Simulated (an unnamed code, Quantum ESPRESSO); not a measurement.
# Al2SeTe, 1 layer: simulated STM images, part 3 of 4

Aim: filled- and empty-state images of Al2SeTe, 1 layer in the Tersoff-Hamann picture.

Quantum ESPRESSO 7.5; plane-wave DFT, LDA, GBRV ultrasoft pseudopotentials; geometry and cross-check by the unnamed code with PAW datasets.

So far. Step 2 (Geometry from the unnamed code): The relaxation lowers the energy by 61 meV an atom. Step 4 (Electrostatic potential): The vacuum slopes by 13 meV/Å, alike on both sides: the field of the images of an uncorrected polar slab, so these levels are no clean work functions.

### Step 6. Image for the window -1 to 0 eV

Level of this step: Tersoff-Hamann image from the integrated local DOS; plane-wave DFT, LDA, GBRV ultrasoft pseudopotentials (Quantum ESPRESSO).

plot_num = 10 sums |ψ|² between emin and emax. In the Tersoff-Hamann picture the current is taken as proportional to this sum, best at low bias; filled states show at negative sample bias.

ildos0.in reads:

```
&inputpp
  prefix = 'nscf'
  outdir = './out'
  filplot = 'ildos0.dat'
  plot_num = 10
  emin = -1.955
  emax = -0.955
/
```

On the command line:

```console
> OMP_NUM_THREADS=1 mpirun -n 4 pp.x -in ildos0.in > ildos0.out
```

Output:

```text
[banner, memory and clock lines left out]
Program POST-PROC v.7.5 starts

          URL

     ./out/nscf.save/

     IMPORTANT: XC functional enforced from input :
     Exchange-correlation= PZ
                           (   1   1   0   0   0   0   0)
     Any further DFT definition will be discarded
     Please, verify this is what you really want

     negative rho (up, down):  3.195E-04 0.000E+00

     Calling punch_plot, plot_num =  10
     Writing data to file  ildos0.dat
     Message from routine chdens:
     namelist plot not found or invalid, exiting
```

Window -1 to 0 eV. Table of planar mean of the window's density by height over the top atom:

```
height over the top atom (Å)  planar mean of the window's density (e/Å³)
                        1.50                                      1.2e-7
                        1.70                                      5.3e-8
                        1.90                                      2.2e-8
                        2.10                                      8.5e-9
                        2.30                                      3.6e-9
                        2.50                                      2.8e-9
                        2.70                                      2.7e-9
                        2.90                                      1.7e-9
                        3.10                                    -5.1e-11
                        3.30                                     -1.4e-9
                        3.50                                     -1.5e-9
                        3.70                                    -3.3e-10
                        3.90                                      1.1e-9
                        4.10                                      1.6e-9
                        4.30                                     7.9e-10
                        4.50                                    -6.2e-10
                        4.70                                     -1.5e-9
                        4.90                                     -1.1e-9
```

Density of the states in the window in the ca plane at fractional y = 0.667, with atoms of Te and Se within 0.2 Å of it.

Ten steps, logarithmic in the rise over the least value, from '0' (0.00 × 1e-3 Å⁻³) to '9' (4.61 × 1e-3 Å⁻³), each cell a mean:
```
00000000000000001245666543100000000000000000
00000000000000000012334332100000000000000000
00000000000000001356777653210000000000000000
00000000000000012578999764210000000000000000
00000000000000013589999864210000000000000000
00000000000000001467877642100000000000000000
00000000000000000137985310000000001000000000
00000000000000002467888643100000000000000000
00000000000000013589999864210000000000000000
00000000000000012468998764210000000000000000
```
Columns run along c (16.0 Å, from fractional 0.02 to 0.80 of the cell), rows up along a (3.9 Å). Atoms in or near the plane, at fractional coordinates: Te at (0.38, 0.33), Se at (0.62, 0.33).

Shared out to the nearest atoms, the density of the states in the window (by size) has 77 % on Te; its largest share on one atom is 77 % (Te1), and it takes 2 of the 4 atoms to pass 80 %.

### Step 7. Image for the window 0 to 1 eV

ildos1.in reads:

```
&inputpp
  prefix = 'nscf'
  outdir = './out'
  filplot = 'ildos1.dat'
  plot_num = 10
  emin = -0.955
  emax = 0.045
/
```

On the command line:

```console
> OMP_NUM_THREADS=1 mpirun -n 4 pp.x -in ildos1.in > ildos1.out
```

Read from the output:

| Item | Value |
| --- | --- |
| corrugation, 0 to 1 eV, current set at 2.5 Å | 0.5831 Å |
| corrugation, 0 to 1 eV, current set at 3.5 Å | 0.5150 Å |
| decay constant κ of the states from 0 to 1 eV (the density falls as exp(−2κz)) | 1.216 Å⁻¹ |

Window 0 to 1 eV. The planar mean of the window's density by height over the top atom:

```csv
height over the top atom (Å),planar mean of the window's density (e/Å³)
1.50,5.7e-4
1.70,3.9e-4
1.90,2.6e-4
2.10,1.7e-4
2.30,1.1e-4
2.50,6.7e-5
2.70,4.2e-5
2.90,2.6e-5
3.10,1.6e-5
3.30,9.8e-6
3.50,6.0e-6
3.70,3.7e-6
3.90,2.3e-6
4.10,1.4e-6
4.30,8.2e-7
4.50,5.0e-7
4.70,3.1e-7
4.90,2.0e-7
```

Density over a1 and a2. Window 0 to 1 eV about the Fermi level; constant height, 2.5 Å over the top atom.

Ten even steps from '_' (0.35 × 1e-4 e/Å³) to '@' (1.37 × 1e-4 e/Å³), each cell a mean:
```
____..........::::::------====================----::::::..........______
__........::::::----======++++++++++++++++======----::::::........______
........::::----====++++********##********++====----::::::..............
....::::----====++****######%%%%######****++++==----::::................
..::::----==++++**####%%%%%%@@%%%%%%####**++++==----::::................
::::----==++****##%%%%@@@@@@@@@@@@%%####**++====--::::::................
::----==++****##%%@@@@@@@@@@@@@@%%%%##****++==----::::................::
----==++++**##%%%%@@@@@@@@@@@@@@%%####**++==----::::................::::
--====++**####%%@@@@@@@@@@@@%%%%##****++==----::::......____........::::
--==++++**####%%%%%%@@%%%%%%####**++++==----::......__________......::--
--==++++****####%%%%%%######****++====--::::......____________....::::--
--====++++******####******++++====--::::......________________....::::--
--======++++++++++++++++++====----::::......________________......::::--
----====================------::::......______________________......::::
::----------------------::::::......__________________________......::::
::::::::------::::::::::::........____________________________........::
::::::::::::::::::............______________________________............
..............................____________________________..............
........................................................................
__......................................................................
________..................::::::::::::::::::::::::::..................__
________............::::::::--------------------::::::::..........______
```
Columns: a1 from 0 to 0.972; rows upwards: a2 from 0 to 0.972.

Tip height over the top atom over a1 and a2. Window 0 to 1 eV about the Fermi level; constant current, set by the mean density at 2.5 Å.

Ten even steps from '_' (2.21 Å) to '@' (2.78 Å), each cell a mean:
```
....::::::::----====++++++******************++++++======----::::::......
::::::::----====++++******################******++++====----::::::::....
::::::--====++++****######%%%%%%%%%%%%######****++++====----::::::::..::
::----====++****####%%%%%%%%@@@@@@%%%%%%%%####**++++====----::::::::::::
----==++++**####%%%%%%@@@@@@@@@@@@@@%%%%%%####**++++==----::::::::::::::
--==++++**####%%%%@@@@@@@@@@@@@@@@@@%%%%%%##****++====----::::::::::::--
==++++**####%%%%@@@@@@@@@@@@@@@@@@@@%%%%####**++++==----::::::::::::----
==++**####%%%%@@@@@@@@@@@@@@@@@@@@%%%%####**++++==----::::::::::::::--==
++****##%%%%%%@@@@@@@@@@@@@@@@@@%%%%####**++++==--::::::......::::----==
++**####%%%%%%@@@@@@@@@@@@@@%%%%%%##****++====--::::..........::::--====
++**####%%%%%%%%@@@@@@%%%%%%%%####****++==----::..............::----==++
++****######%%%%%%%%%%%%######****++====--::::....________....::----==++
++******################******++====----::....____________....::----====
++++********************++++====----::::....______________....::::--====
==++++++++++++++++++++======----::::....__________________....::::----==
======================------::::......__________________......::::------
--------==------------::::::::........________________........::::::----
::------------::::::::::::::................................::::::::::::
::::::::::::::::::::::::::::::::::::::::::::::::::::::::::::::::::::::::
::::::::::::::::::::::::::::::::------------------::::::::::::::::::::::
..........::::::::::----------==================----------::::::::::....
......::::::::::------======++++++++++++++++++======------::::::::::....
```
Columns: a1 from 0 to 0.972; rows upwards: a2 from 0 to 0.972.

Density over a1 and a2. Window 0 to 1 eV about the Fermi level; constant height, 3.5 Å over the top atom.

Ten even steps from '0' (0.31 × 1e-5 e/Å³) to '9' (1.12 × 1e-5 e/Å³), each cell a mean:
```
111122122334444545545444333221221111
112122333355556655665555333321121111
122222444556666766666555443221222112
112334456667777877776664443321111011
223344567777988988777654433222111122
233455677888999878777555333222211222
334556778889999888776554332112112112
444567789999999987765444322121021223
455667788999998876655433221111112223
345567788878987765544422211111112233
455566777877776655533322111110121233
345566777776665543321111100011111233
444555666655544433311111100011111233
444555555555443322111100000011112223
433344443333332221111000000011122223
333333333232222121110000000011112222
222322222221121121110101100111121112
212122122222111121111111111111022222
122122112111121121111211111121111211
111112012121122222211222222112211012
111111112221222233323322222112111111
111112112223343433433434332222121111
```
Columns: a1 from 0 to 0.972; rows upwards: a2 from 0 to 0.972.

Tip height over the top atom over a1 and a2. Window 0 to 1 eV about the Fermi level; constant current, set by the mean density at 3.5 Å.

Values in Å, 12 rows by 16 columns, each cell a mean:
```
3.34 3.36 3.42 3.47 3.51 3.56 3.57 3.60 3.59 3.57 3.54 3.49 3.45 3.39 3.35 3.34
3.39 3.44 3.51 3.56 3.61 3.64 3.67 3.67 3.64 3.62 3.57 3.52 3.46 3.39 3.35 3.34
3.45 3.50 3.57 3.62 3.67 3.70 3.71 3.69 3.67 3.62 3.56 3.50 3.44 3.38 3.38 3.39
3.51 3.58 3.63 3.69 3.71 3.73 3.72 3.70 3.67 3.62 3.54 3.48 3.41 3.37 3.38 3.44
3.55 3.60 3.67 3.70 3.73 3.72 3.71 3.68 3.62 3.55 3.49 3.41 3.37 3.37 3.40 3.46
3.57 3.62 3.67 3.69 3.69 3.69 3.66 3.62 3.55 3.49 3.41 3.36 3.33 3.36 3.42 3.50
3.54 3.60 3.63 3.64 3.64 3.62 3.57 3.53 3.46 3.39 3.33 3.32 3.31 3.35 3.42 3.49
3.53 3.55 3.57 3.57 3.56 3.53 3.49 3.43 3.37 3.32 3.29 3.27 3.31 3.36 3.41 3.47
3.48 3.49 3.50 3.49 3.47 3.44 3.39 3.36 3.30 3.32 3.28 3.31 3.32 3.35 3.40 3.44
3.42 3.41 3.42 3.41 3.38 3.39 3.37 3.35 3.34 3.33 3.33 3.34 3.35 3.38 3.38 3.40
3.35 3.35 3.35 3.37 3.38 3.39 3.40 3.41 3.42 3.42 3.42 3.40 3.39 3.37 3.38 3.35
3.33 3.35 3.35 3.40 3.44 3.47 3.49 3.51 3.51 3.52 3.50 3.46 3.43 3.39 3.35 3.34
```
Columns: a1 from 0 to 0.972; rows upwards: a2 from 0 to 0.972.

### Step 8. Image for the window -0.3 to 0 eV

ildos2.in reads:

```
&inputpp
  prefix = 'nscf'
  outdir = './out'
  filplot = 'ildos2.dat'
  plot_num = 10
  emin = -1.255
  emax = -0.955
/
```

On the command line:

```console
> OMP_NUM_THREADS=1 mpirun -n 4 pp.x -in ildos2.in > ildos2.out
```

Window -0.3 to 0 eV. The planar mean of the window's density stays at 0 e/Å³ for height over the top atom from 1.5 to 4.9 Å.

The density is 0 e/Å³ all over the map of a1 and a2.

### Step 9. Image for the window 0 to 2.2 eV

ildos3.in reads:

```
&inputpp
  prefix = 'nscf'
  outdir = './out'
  filplot = 'ildos3.dat'
  plot_num = 10
  emin = -0.955
  emax = 1.245
/
```

On the command line:

```console
> OMP_NUM_THREADS=1 mpirun -n 4 pp.x -in ildos3.in > ildos3.out
```

Numbers from this step:

| Item | Value |
| --- | --- |
| corrugation, 0 to 2.2 eV, current set at 2.5 Å | 0.2083 Å |
| corrugation, 0 to 2.2 eV, current set at 3.5 Å | 0.1611 Å |
| decay constant κ of the states from 0 to 2.2 eV (the density falls as exp(−2κz)) | 1.003 Å⁻¹ |

Window 0 to 2.2 eV. The planar mean of the window's density by height over the top atom:

```csv
height over the top atom (Å),planar mean of the window's density (e/Å³)
1.50,0.00447
1.70,0.00310
1.90,0.00213
2.10,0.00146
2.30,9.9e-4
2.50,6.7e-4
2.70,4.5e-4
2.90,3.0e-4
3.10,2.0e-4
3.30,1.4e-4
3.50,9.1e-5
3.70,6.1e-5
3.90,4.1e-5
4.10,2.7e-5
4.30,1.8e-5
4.50,1.2e-5
4.70,8.1e-6
4.90,5.6e-6
```

Tip height over the top atom over a1 and a2. Window 0 to 2.2 eV about the Fermi level; constant current, set by the mean density at 2.5 Å.

Ten even steps from '_' (2.40 Å) to '@' (2.61 Å), each cell a mean:
```
__________..::::--====++++********####********++====----::....__________
______....::----====++****################****++++==----::....__________
__....::::--====++++**######%%%%%%%%%%######**++++==----::....__________
..::::--====++****####%%%%%%%%%%%%%%%%####****++====----::......____....
::----==++++****##%%%%%%@@@@@@@@@@%%%%%%####**++++==----::::..........::
--====++++**####%%%%@@@@@@@@@@@@@@%%%%%%####**++++==----::::::..::::::--
====++****##%%%%@@@@@@@@@@@@@@@@@@%%%%####****++====----::::::::::::----
++++**####%%%%%%@@@@@@@@@@@@@@@@@@%%%%####****++====------::::------====
++****####%%%%@@@@@@@@@@@@@@@@@@%%%%####****++++====--------------====++
****####%%%%%%@@@@@@@@@@@@%%%%%%%%####****++++======----------======++++
**########%%%%%%%%%%%%%%%%%%%%######****++++======------------======++**
******########################********++++====--------------======++++**
**********##**####**##**********++++++========--------------========++++
++++++++++++******++++++++++++++++======--------------------========++++
====================================------------------------============
--------------==--------------------------------------------------------
::::::::::::::::::--::::------------------------------------------::::--
................::::::::::::--------------====--------------::::::::::::
..________........::::::::::----====================------::::::::......
______________....::::::------==========++==========------::::......____
______________....::::----====++++++++++++++++++====----::::....________
____________....::------==++++++**********++++++====----::......________
```
Columns: a1 from 0 to 0.972; rows upwards: a2 from 0 to 0.972.

[end of part 3 of 4]

[Logs are printed without paths, hosts, clocks, repeated set-up lines and the standing remarks that a program may print on its own settings, such as how far it seeks lower states.]

[Hosts, paths, dates, database ids (printed as entryN), source tags and the programs' standing remarks are cut or masked in the printed files.]

[Maps of the electrostatic potential energy from the unnamed code leave out the sawtooth potential of an applied field or a dipole correction, so their vacuum need not be flat; planar profiles and work functions include it.]
